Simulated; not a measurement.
Entries from a set of simulations; values are calculated unless marked as measured.

**(ZnS)1(CuCl)3 [001] superlattice, started as zinc blende: relaxing the cell for a phonon run**

The structure is orthorhombic, space group Pmm2 (No. 25). The conventional cell has a = 3.859 Å, b = 3.945 Å, c = 10.696 Å, α = 90.00°, β = 90.00°, γ = 90.00°. Cl has 4 Cu at 2.29 to 2.53 Å nearest. Nearest to Cl lie 4 Cu at 2.30 to 2.44 Å. Cl has 2 Cu at 2.42 Å and 2 Zn at 2.53 Å nearest. Cu has 2 S at 2.22 Å and 2 Cl at 2.53 Å nearest. Nearest to Cu lie 4 Cl at 2.29 to 2.44 Å. Cu has 4 Cl at 2.30 to 2.42 Å nearest. Farther neighbours and most contacts between anions are not listed.

```xyz
8
Lattice="2.7289 2.7289 0.0000 -2.7893 2.7893 0.0000 0.0000 0.0000 10.6961" Properties=species:S:1:pos:R:3 pbc="T T T"
Cl    1.3342    4.1235    4.0805
Cl    1.3644    1.3644    6.7268
Cl    1.3342    4.1235    9.3642
Cu   -0.0302    2.7591    2.4491
Cu    0.0000    0.0000    5.2390
Cu   -0.0302    2.7591    7.9094
S     1.3644    1.3644    1.4195
Zn    0.0000    0.0000    0.2479
```

* method: DFT PBE, scalar-relativistic, plane waves, PAW
* program: unnamed code
* settings of one run: cutoff 420 eV, 8×8×4 k-mesh, fixed occupations
* cost: 4 runs, 2.5 min in all on 8 threads of Intel Xeon Platinum 8259CL at 2.50GHz (Skylake/Cascade Lake), shared host (the runs of this entry)
* notes: The structure was built from a prototype and need not be the compound’s stable phase. This run has no spin polarisation, although Cu can carry a moment. The starting cell was built on a prototype and not taken from a measurement, so the phase need not exist.
* space group after relaxation (within 0.01 Å): Pmm2
* lattice constant a: 3.859 Å
* lattice constant b: 3.945 Å
* lattice constant c: 10.696 Å
* volume per atom: 20.4 Å³
* gap on the k-mesh: 0.434 eV

The largest force component left is 0.43 meV/Å and the pressure is 0.000 GPa, within the tolerances set. The cell now holds 20.35 Å³/atom. The relaxation keeps the symmetry of its start, so it says nothing on stability against lower symmetry.

[Logs are printed without paths, hosts, clocks, repeated set-up lines and the standing remarks that a program may print on its own settings, such as how far it seeks lower states.]

[Hosts, paths, dates, database ids (printed as entryN), source tags and the programs' standing remarks are cut or masked in the printed files.]
